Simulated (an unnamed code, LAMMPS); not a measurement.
# A frame of liquid 52SiO2-48Li2O (mol %) from 3300 K, run at 300 K (69 atoms) in motion, part 2 of 3

How do the atoms of a frame of liquid 52SiO2-48Li2O (mol %) from 3300 K, run at 300 K (69 atoms) move, and what local order do they keep?

unnamed code; Kohn-Sham DFT, PBE, PAW (set soft_2), plane waves.

The cell: 12 Si, 22 Li and 35 O. The network of bonds at the start is that of the classical potential that made the cell. The cell was made at 3300 K but the dynamics is set to 300 K: the trajectory isn't one at 3300 K. Only the Γ point is sampled, in a cell whose shortest periodic width is 9 Å.

So far. Step 3 (Dynamics started at 300 K): Mean square displacement from the first frame to the last: Si 0.70 Å², Li 3.1 Å², O 1.0 Å².

### Step 3. Dynamics started at 300 K (continued)

Mean square displacement against time lag:

| time lag (fs) | Li (Å²) | O (Å²) | Si (Å²) |
| --- | --- | --- | --- |
| 1 | 7.5e-4 | 3.3e-4 | 2.0e-4 |
| 14 | 0.135 | 0.0556 | 0.0321 |
| 28 | 0.424 | 0.157 | 0.0833 |
| 41 | 0.688 | 0.248 | 0.126 |
| 55 | 0.911 | 0.333 | 0.169 |
| 68 | 1.07 | 0.389 | 0.199 |
| 82 | 1.20 | 0.443 | 0.232 |
| 95 | 1.30 | 0.492 | 0.262 |
| 109 | 1.39 | 0.539 | 0.291 |
| 122 | 1.46 | 0.574 | 0.314 |
| 136 | 1.52 | 0.602 | 0.330 |
| 149 | 1.56 | 0.621 | 0.340 |
| 163 | 1.61 | 0.636 | 0.351 |
| 177 | 1.66 | 0.656 | 0.365 |
| 190 | 1.71 | 0.678 | 0.381 |
| 204 | 1.74 | 0.702 | 0.402 |
| 217 | 1.76 | 0.724 | 0.424 |
| 231 | 1.78 | 0.746 | 0.451 |
| 244 | 1.80 | 0.767 | 0.479 |
| 258 | 1.81 | 0.793 | 0.506 |
| 271 | 1.82 | 0.819 | 0.528 |
| 285 | 1.84 | 0.851 | 0.550 |
| 298 | 1.87 | 0.885 | 0.573 |
| 312 | 1.92 | 0.924 | 0.603 |
| 326 | 1.97 | 0.959 | 0.627 |

Over the second half of 651 fs the temperature averages 2167 K with swings of 165 K r.m.s. The conserved energy stays within 0.87 meV/atom, peak to peak. From first frame to last Li has the largest mean square displacement, 3.1 Å² at the end; the farthest move is 2.97 Å. The mean temperature of 2167 K lies well off the 300 K of the input: without a thermostat, the energy that the start releases heats the cell. The count of bonds goes from 126 in the first frame to 132 in the last, by one set of cutoffs: 44 pairs passed out of them and 50 came within. The run spans 0.65 ps, too short for its means to be equilibrium values.

### Step 4. Distances and neighbours late in the run

The g(r) is a mean over the second half; what follows it is taken at the last frame.

Density 2.33 g/cm³, 10.84 Å³ an atom.

Mean of 14 frames. Pair distribution functions g(r), in bins of 0.2 Å:

| r (Å) | total | O-O | O-Li | O-Si | Li-Li | Li-Si | Si-Si |
| --- | --- | --- | --- | --- | --- | --- | --- |
| 1.40 | 0.06 | 0.00 | 0.05 | 0.26 | 0.00 | 0.00 | 0.00 |
| 1.60 | 1.59 | 0.00 | 0.74 | 7.70 | 0.00 | 0.00 | 0.00 |
| 1.80 | 1.34 | 0.00 | 2.08 | 3.75 | 0.03 | 0.00 | 0.00 |
| 2.00 | 0.81 | 0.01 | 2.10 | 0.50 | 0.37 | 0.04 | 0.00 |
| 2.20 | 0.64 | 0.18 | 1.42 | 0.20 | 0.68 | 0.26 | 0.00 |
| 2.40 | 0.80 | 1.07 | 0.97 | 0.08 | 1.00 | 0.88 | 0.00 |
| 2.60 | 1.11 | 2.06 | 0.80 | 0.09 | 1.42 | 1.37 | 0.21 |
| 2.80 | 1.21 | 2.20 | 0.72 | 0.24 | 1.29 | 1.89 | 1.15 |
| 3.00 | 1.06 | 1.32 | 0.75 | 0.38 | 1.38 | 1.75 | 2.35 |
| 3.20 | 1.02 | 1.09 | 0.74 | 0.72 | 1.13 | 1.92 | 1.74 |
| 3.40 | 0.96 | 0.89 | 0.84 | 0.85 | 0.99 | 1.60 | 1.04 |
| 3.60 | 0.93 | 0.84 | 0.96 | 0.97 | 0.97 | 1.09 | 0.36 |
| 3.80 | 0.99 | 0.87 | 1.08 | 1.29 | 0.85 | 0.86 | 0.49 |
| 4.00 | 1.05 | 0.74 | 1.22 | 1.56 | 0.81 | 0.79 | 0.55 |
| 4.20 | 1.02 | 0.70 | 1.26 | 1.44 | 0.79 | 0.67 | 0.80 |
| 4.40 | 1.03 | 0.81 | 1.19 | 1.33 | 0.87 | 0.74 | 1.06 |

Bonds by pair of elements; cutoffs follow the first minimum of g(r), held within bounds set by covalent radii, and pairs that aren't listed don't count as bonded:

| pair A-B | cutoff (Å) | bonds | mean length (Å) | spread (Å) | shortest (Å) | B about A | A about B |
| --- | --- | --- | --- | --- | --- | --- | --- |
| O-Li | 2.58 | 83 | 2.07 | 0.237 | 1.57 | 2.37 | 3.77 |
| O-Si | 2.16 | 49 | 1.72 | 0.129 | 1.54 | 1.4 | 4.08 |

How many atoms have how many bonded neighbours:

| element | mean | 2 | 3 | 4 | 5 |
| --- | --- | --- | --- | --- | --- |
| Li | 3.77 | 1 | 5 | 14 | 2 |
| O | 3.77 | 2 | 10 | 17 | 6 |
| Si | 4.08 | 0 | 0 | 11 | 1 |

Bond angles, per cent of each kind in bins of 5°:

| angle (°) | O-Li-O | Li-O-Si | Li-O-Li | O-Si-O | Si-O-Si |
| --- | --- | --- | --- | --- | --- |
| 55–60 | 1.7 | 0.0 | 1.3 | 0.0 | 0.0 |
| 60–65 | 0.0 | 0.0 | 9.1 | 0.0 | 0.0 |
| 65–70 | 3.3 | 0.0 | 5.2 | 0.0 | 0.0 |
| 70–75 | 4.2 | 4.9 | 2.6 | 0.0 | 0.0 |
| 75–80 | 8.3 | 8.7 | 7.8 | 0.0 | 0.0 |
| 80–85 | 6.7 | 6.8 | 7.8 | 5.3 | 0.0 |
| 85–90 | 5.8 | 8.7 | 9.1 | 4.0 | 0.0 |
| 90–95 | 7.5 | 4.9 | 7.8 | 11.8 | 0.0 |
| 95–100 | 7.5 | 5.8 | 7.8 | 7.9 | 0.0 |
| 100–105 | 6.7 | 8.7 | 5.2 | 14.5 | 0.0 |
| 105–110 | 2.5 | 6.8 | 9.1 | 11.8 | 14.3 |
| 110–115 | 7.5 | 7.8 | 5.2 | 15.8 | 7.1 |
| 115–120 | 10.0 | 2.9 | 3.9 | 11.8 | 14.3 |
| 120–125 | 5.8 | 4.9 | 1.3 | 5.3 | 21.4 |
| 125–130 | 5.8 | 4.9 | 2.6 | 6.6 | 7.1 |
| 130–135 | 1.7 | 5.8 | 2.6 | 1.3 | 0.0 |
| 135–140 | 3.3 | 2.9 | 2.6 | 2.6 | 7.1 |
| 140–145 | 3.3 | 3.9 | 2.6 | 0.0 | 0.0 |
| 145–150 | 2.5 | 1.9 | 0.0 | 0.0 | 14.3 |
| 150–155 | 3.3 | 5.8 | 2.6 | 0.0 | 0.0 |
| 155–160 | 1.7 | 1.0 | 2.6 | 0.0 | 7.1 |
| 160–165 | 0.0 | 1.0 | 0.0 | 0.0 | 7.1 |
| 165–170 | 0.0 | 1.0 | 1.3 | 1.3 | 0.0 |
| 170–175 | 0.0 | 1.0 | 0.0 | 0.0 | 0.0 |
| 175–180 | 0.8 | 0.0 | 0.0 | 0.0 | 0.0 |

Bond angles (no mean is given where the spread exceeds 20°):

| angle | count | mean (°) | spread (°) |
| --- | --- | --- | --- |
| O-Li-O | 120 | - | - |
| Li-O-Si | 103 | - | - |
| Li-O-Li | 77 | - | - |
| O-Si-O | 76 | 108 | 14.9 |
| Si-O-Si | 14 | 129 | 17.7 |

Oxygen atoms by the number of network formers (Si, P, Ge, B, Al, As, Ga) bound to them:

| network formers bound to O | O atoms | per cent |
| --- | --- | --- |
| 0 | 0 | 0 |
| 1 | 21 | 60 |
| 2 | 14 | 40 |

Network units: each former by its oxygen neighbours and how many of them bridge to another former:

| former | O neighbours | bridging O | atoms |
| --- | --- | --- | --- |
| Si | 4 | 1 | 2 |
| Si | 4 | 2 | 6 |
| Si | 4 | 3 | 2 |
| Si | 4 | 4 | 1 |
| Si | 5 | 4 | 1 |

Bond length by coordination (bonds to H left out):

| element | coordination | atoms | mean bond length (Å) |
| --- | --- | --- | --- |
| Li | 2 | 1 | 1.85 |
| Li | 3 | 5 | 2.00 |
| Li | 4 | 14 | 2.09 |
| Li | 5 | 2 | 2.12 |
| O | 2 | 2 | 1.71 |
| O | 3 | 10 | 1.86 |
| O | 4 | 17 | 1.95 |
| O | 5 | 6 | 2.03 |
| Si | 4 | 11 | 1.71 |
| Si | 5 | 1 | 1.75 |

Rings of the network by King's shortest-path rule, up to 12 atoms, one path for each pair of neighbours; H, halogens, alkali and alkaline-earth atoms are left out, and the last column divides by all other atoms, bonded or not:

| ring size (atoms) | rings | per network atom |
| --- | --- | --- |
| 8 | 2 | 0.043 |
| 12 | 1 | 0.021 |

First main peaks of g(r), for some of the pairs, lie near 2.8 Å (O-O), 1.9 Å (O-Li), 1.6 Å (O-Si) and 3.1 Å (Si-Si). By these cutoffs 64 % of Li atoms have 4, 49 % of O atoms have 4 and 92 % of Si atoms have 4 bonded neighbours. 40 % of the oxygens bridge two formers (Si) and 60 % are non-bridging. The commonest Si unit has 4 oxygens, 2 of them shared with other formers (6 of 12 atoms). Rings of 8 atoms are the most common (67 % of those counted); sizes run from 8 to 12, where the search stops.

### Step 5. Single point at the last frame

The last frame is solved again with fuller output, to read the electronic structure of a thermally displaced geometry.

The input, input.yaml:

```yaml
crystal:
  lattice:
    - [9.0778, 0.0, 0.0]
    - [0.0, 9.0778, 0.0]
    - [0.0, 0.0, 9.0778]
  atoms:
    - { symbol: Si, position: [0.17586, 0.07319, 0.98636] }
    - { symbol: Si, position: [0.57416, 0.67617, 0.228] }
    - { symbol: Si, position: [0.70065, 0.8076, 0.7368] }
    - { symbol: Si, position: [0.99706, 0.61023, 0.68807] }
    - { symbol: Si, position: [0.06698, 0.25031, 0.71114] }
    - { symbol: Si, position: [0.89457, 0.20085, 0.42451] }
    - { symbol: Si, position: [0.23378, 0.18564, 0.33583] }
    - { symbol: Si, position: [0.86971, 0.40845, 0.93757] }
    - { symbol: Si, position: [0.13818, 0.63581, 0.38534] }
    - { symbol: Si, position: [0.51855, 0.00538, 0.58214] }
    - { symbol: Si, position: [0.55142, 0.39684, 0.0595] }
    - { symbol: Si, position: [0.36931, 0.42484, 0.50817] }
    - { symbol: Li, position: [0.86596, 0.13583, 0.10832] }
    - { symbol: Li, position: [0.78349, 0.4295, 0.2583] }
    - { symbol: Li, position: [0.91787, 0.83623, 0.28181] }
    - { symbol: Li, position: [0.22393, 0.46609, 0.05667] }
    - { symbol: Li, position: [0.38839, 0.16307, 0.86035] }
    - { symbol: Li, position: [0.00522, 0.76177, 0.92433] }
    - { symbol: Li, position: [0.23946, 0.84811, 0.13849] }
    - { symbol: Li, position: [0.68751, 0.47312, 0.58329] }
    - { symbol: Li, position: [0.09082, 0.31997, 0.18597] }
    - { symbol: Li, position: [0.3846, 0.85916, 0.31574] }
    - { symbol: Li, position: [0.66217, 0.06865, 0.94284] }
    - { symbol: Li, position: [0.69964, 0.25754, 0.70447] }
    - { symbol: Li, position: [0.37393, 0.79879, 0.84379] }
    - { symbol: Li, position: [0.62854, 0.88851, 0.37527] }
    - { symbol: Li, position: [0.18432, 0.0011, 0.6609] }
    - { symbol: Li, position: [0.43194, 0.70979, 0.5479] }
    - { symbol: Li, position: [0.51265, 0.52171, 0.77862] }
    - { symbol: Li, position: [0.63651, 0.21436, 0.31354] }
    - { symbol: Li, position: [0.71807, 0.70769, 0.02105] }
    - { symbol: Li, position: [0.86841, 0.04651, 0.78256] }
    - { symbol: Li, position: [0.89622, 0.79499, 0.55785] }
    - { symbol: Li, position: [0.43378, 0.13829, 0.13591] }
    - { symbol: O, position: [0.12787, 0.72887, 0.7278] }
    - { symbol: O, position: [0.11459, 0.51674, 0.25114] }
    - { symbol: O, position: [0.15707, 0.17582, 0.8478] }
    - { symbol: O, position: [0.55906, 0.09266, 0.41531] }
    - { symbol: O, position: [0.98017, 0.61992, 0.4928] }
    - { symbol: O, position: [0.87157, 0.35729, 0.11304] }
    - { symbol: O, position: [0.83815, 0.68726, 0.71516] }
    - { symbol: O, position: [0.36522, 0.01285, 0.98346] }
    - { symbol: O, position: [0.55757, 0.68824, 0.41073] }
    - { symbol: O, position: [0.06992, 0.94258, 0.03208] }
    - { symbol: O, position: [0.20945, 0.21331, 0.1194] }
    - { symbol: O, position: [0.69545, 0.90736, 0.59441] }
    - { symbol: O, position: [0.58124, 0.48553, 0.21194] }
    - { symbol: O, position: [0.29985, 0.0366, 0.28733] }
    - { symbol: O, position: [0.54366, 0.71096, 0.77206] }
    - { symbol: O, position: [0.14113, 0.79057, 0.30242] }
    - { symbol: O, position: [0.31969, 0.59209, 0.46226] }
    - { symbol: O, position: [0.44295, 0.7599, 0.13663] }
    - { symbol: O, position: [0.55746, 0.07217, 0.74672] }
    - { symbol: O, position: [0.69102, 0.46275, 0.91699] }
    - { symbol: O, position: [0.9946, 0.41673, 0.66942] }
    - { symbol: O, position: [0.07678, 0.24595, 0.37711] }
    - { symbol: O, position: [0.40169, 0.40812, 0.95252] }
    - { symbol: O, position: [0.35686, 0.33236, 0.35207] }
    - { symbol: O, position: [0.0131, 0.5621, 0.89289] }
    - { symbol: O, position: [0.78309, 0.88102, 0.87687] }
    - { symbol: O, position: [0.24629, 0.26133, 0.61932] }
    - { symbol: O, position: [0.98872, 0.10228, 0.59965] }
    - { symbol: O, position: [0.50365, 0.41638, 0.61541] }
    - { symbol: O, position: [0.73865, 0.75135, 0.22267] }
    - { symbol: O, position: [0.61228, 0.23776, 0.09585] }
    - { symbol: O, position: [0.38212, 0.8964, 0.5979] }
    - { symbol: O, position: [0.7642, 0.30639, 0.47429] }
    - { symbol: O, position: [0.85409, 0.05893, 0.32247] }
    - { symbol: O, position: [0.87621, 0.22364, 0.87469] }
kpoints:
  mp_grid: { grid: [1, 1, 1] }
hamiltonian:
  xc: pbe
scf:
  occupations: { method: fermi_dirac, width: 0.05 }
output:
  forces: true
  stress: true
  populations: true
  dos:
    method: { smearing: { sigma: 0.15 } }
    de: 0.1
    projected: { site_lists: { Li: [Li], O: [O], Si: [Si] } }
  eigenvalues: true
  write_density: true
  write_potential: true
  volumetric_format: npy
```

The run is started by

```console
$ dft run input.yaml --threads 4 --pin off --max-ram 8192MiB --backend cpu --events-out ev --progress --plain --runs-dir out
```

Numbers of over 12 decimals in the logs are rounded to 6 here.

Log:

```text
[...]
Crystal: 69 atoms, lattice volume = 748.069 Å³
Basis set: ecut = 420 eV, 14771 PW (Γ), exchange–correlation on 128×128×128 points (8 copies of the dense FFT grid, shifted against one another)
Bands: 231, of which v1, the nominal top of the filled ones, is band 162 counted from 1 (161 counted from 0)
Symmetry: 1 space group operations
[...]
k-points: 1
[...]
SCF iter   1: F=—  HF=-32051.009737 eV  |F-HF|=—  |Δ(HF+E_count)|=         —  Δρ=3.38e-3  dr2=1.11e-1  ethr=1.77e-3  ⟨swp⟩=6.0  Hψ=1023  notcnv=0  defer=25
[...]
SCF iter  10: F=-32050.990432 eV  HF=-32050.990432 eV  |F-HF|=1.64e-9  |Δ(HF+E_count)|=   9.09e-8  Δρ=2.35e-6  dr2=4.09e-8  ethr=3.09e-11  ⟨swp⟩=18.0  Hψ=1825  notcnv=0
SCF 1 converged in 10 iterations: F = -32050.990432 eV  dr2 = 4.09e-8
[...]
SCF converged after 10 iterations
Free energy (F): -32050.990432 eV
[...]
Internal energy: -32050.990432 eV  (E = F + TS)
E sigma→0 (E₀):  -32050.990432 eV
Fermi energy:    5.575753 eV
[...]
--- Forces (eV/Å), atoms counted from 1 ---
  atom   1  Si     4.61803467    -0.57217041     5.22615960
  atom   2  Si    -1.13983600    -0.00850622     3.96408141
  atom   3  Si    -2.56002046    -2.88358542     3.28394304
  atom   4  Si     3.10192494    -1.88278352     1.50538899
  atom   5  Si     1.15301465     1.04208594    -3.81093190
  atom   6  Si     3.63403239    -4.10295603     1.07445132
  atom   7  Si     2.92544691     1.11638144    -1.79896253
  atom   8  Si     0.71620329    -0.44931371     2.03670681
  atom   9  Si    -0.32350505    -2.22519531    -2.83523438
  atom  10  Si     1.93681032     2.35077706    -0.60761359
  atom  11  Si    -0.59553939     0.08074766    -4.09594087
  atom  12  Si    -2.25637606    -2.88161083    -0.27774081
  atom  13  Li     0.19783698     0.24511033     0.32539948
  atom  14  Li     0.02955161     1.17287660     1.02089781
[...]
atom  68  O      0.06930677     1.26866764    -0.23772783
  atom  69  O      0.10041407     1.99570786    -1.59172427
  max |Σ_I F_I| component: 6.38e-5 eV/Å
--- Stress (GPa, compression-positive) ---
       -1.996160      -1.377069      -1.392374
       -1.377079      -0.119173      -0.676711
       -1.392382      -0.676717       0.525162
  P = ⅓ Tr σ = -0.5301 GPa (-5.301 kbar)
--- Band table (eV) ---
[...]
--- Löwdin populations: 69 sites ---
  site symbol       q [e]
     0     Si      2.5221
     1     Si      2.5770
     2     Si      2.4544
[...]
68      O      6.9274
  spilling = 0.012286 (of n_electrons = 324.000000)
```

Elapsed: 3.6 s, on 4 threads of Intel Xeon 6975P-C (Granite Rapids), shared host; peak memory 0.93 GiB.

Numbers from this run:

| Item | Value |
| --- | --- |
| free energy | -32050.9904 eV |
| free energy per atom | -464.5071 eV/atom |
| SCF cycles | 10 |
| pressure | -0.5301 GPa |
| r.m.s. force component | 1.557 eV/Å |
| longest force | 6.998 eV/Å |
| Fermi energy | 5.576 eV |
| gap (highest filled to lowest empty level) | 2.245 eV |
| spilling of the projection | 0.01229 |

Neighbours are counted within 2.58 Å (O-Li), 2.16 Å (O-Si), the cutoffs taken from the dynamics.

Length of the force by element and coordination:

| element | coordination | atoms | mean length of the force (eV/Å) | spread | least | most |
| --- | --- | --- | --- | --- | --- | --- |
| Li | all | 22 | 1.33 | 0.871 | 0.314 | 4.71 |
| Li | 2 | 1 | 1.58 | 0 | 1.58 | 1.58 |
| Li | 3 | 5 | 1.31 | 0.396 | 0.679 | 1.72 |
| Li | 4 | 14 | 1.42 | 1.02 | 0.443 | 4.71 |
| Li | 5 | 2 | 0.611 | 0.297 | 0.314 | 0.907 |
| O | all | 35 | 2.21 | 1.18 | 0.418 | 6.07 |
| O | 2 | 2 | 1.61 | 0.106 | 1.50 | 1.72 |
| O | 3 | 10 | 2.44 | 1.67 | 0.693 | 6.07 |
| O | 4 | 17 | 2.12 | 0.969 | 0.418 | 4.92 |
| O | 5 | 6 | 2.30 | 0.733 | 1.30 | 3.63 |
| Si | all | 12 | 4.18 | 1.18 | 2.21 | 7.00 |
| Si | 4 | 11 | 4.20 | 1.23 | 2.21 | 7.00 |
| Si | 5 | 1 | 3.93 | 0 | 3.93 | 3.93 |

Löwdin charges by element and coordination (they lack the spilled electrons, 0.058 e an atom on average):

| element | coordination | atoms | mean charge (e) | spread | least | most |
| --- | --- | --- | --- | --- | --- | --- |
| Li | all | 22 | 0.783 | 0.0136 | 0.766 | 0.824 |
| Li | 2 | 1 | 0.794 | 0 | 0.794 | 0.794 |
| Li | 3 | 5 | 0.797 | 0.0189 | 0.768 | 0.824 |
| Li | 4 | 14 | 0.778 | 0.007 | 0.766 | 0.790 |
| Li | 5 | 2 | 0.781 | 0.0049 | 0.776 | 0.786 |
| O | all | 35 | -0.902 | 0.0823 | -1.01 | -0.751 |
| O | 2 | 2 | -0.753 | 0.0019 | -0.755 | -0.751 |
| O | 3 | 10 | -0.870 | 0.076 | -0.985 | -0.777 |
| O | 4 | 17 | -0.917 | 0.073 | -1.01 | -0.785 |
| O | 5 | 6 | -0.963 | 0.0364 | -1.01 | -0.917 |
| Si | all | 12 | 1.53 | 0.0557 | 1.42 | 1.64 |
| Si | 4 | 11 | 1.53 | 0.0582 | 1.42 | 1.64 |
| Si | 5 | 1 | 1.53 | 0 | 1.53 | 1.53 |

States in the cell by windows of 1 eV, zero at the Fermi level; the larger projections on atomic orbitals stand beside the total:

| from (eV) | to (eV) | total | O p | Si p | Li s |
| --- | --- | --- | --- | --- | --- |
| -14 | -12 | 0.0 | 0.0 | 0.0 | 0.0 |
| -12 | -11 | 2.5 | 1.7 | 0.2 | 0.0 |
| -11 | -10 | 3.7 | 2.4 | 0.3 | 0.0 |
| -10 | -9 | 7.7 | 5.1 | 0.7 | 0.0 |
| -9 | -8 | 6.9 | 4.8 | 0.8 | 0.1 |
| -8 | -7 | 17.4 | 12.9 | 2.3 | 0.3 |
| -7 | -6 | 25.9 | 20.2 | 2.9 | 0.5 |
| -6 | -5 | 31.9 | 27.1 | 2.2 | 0.9 |
| -5 | -4 | 37.3 | 33.7 | 1.2 | 0.9 |
| -4 | -3 | 40.3 | 37.6 | 0.8 | 0.5 |
| -3 | -2 | 27.6 | 26.2 | 0.4 | 0.2 |
| -2 | -1 | 8.6 | 8.2 | 0.1 | 0.1 |
| -1 | 0 | 0.2 | 0.2 | 0.0 | 0.0 |
| 0 | 1 | 0.3 | 0.0 | 0.0 | 0.1 |
| 1 | 2 | 1.7 | 0.2 | 0.1 | 0.7 |
| 2 | 3 | 6.6 | 1.6 | 1.4 | 1.0 |
| 3 | 4 | 12.8 | 2.3 | 3.0 | 2.9 |
| 4 | 5 | 19.0 | 2.7 | 4.6 | 4.7 |

Between -26 and -14 eV lie 70 more states.

The stored curve holds about 280 of the 324 electrons; the rest, give or take the few that broadening carries across the Fermi level, lie in deeper levels below its range.

(Part 2 of 3 ends here.)

[Logs are printed without paths, hosts, clocks, repeated set-up lines and the standing remarks that a program may print on its own settings, such as how far it seeks lower states.]

[Hosts, paths, dates, database ids (printed as entryN), source tags and the programs' standing remarks are cut or masked in the printed files.]
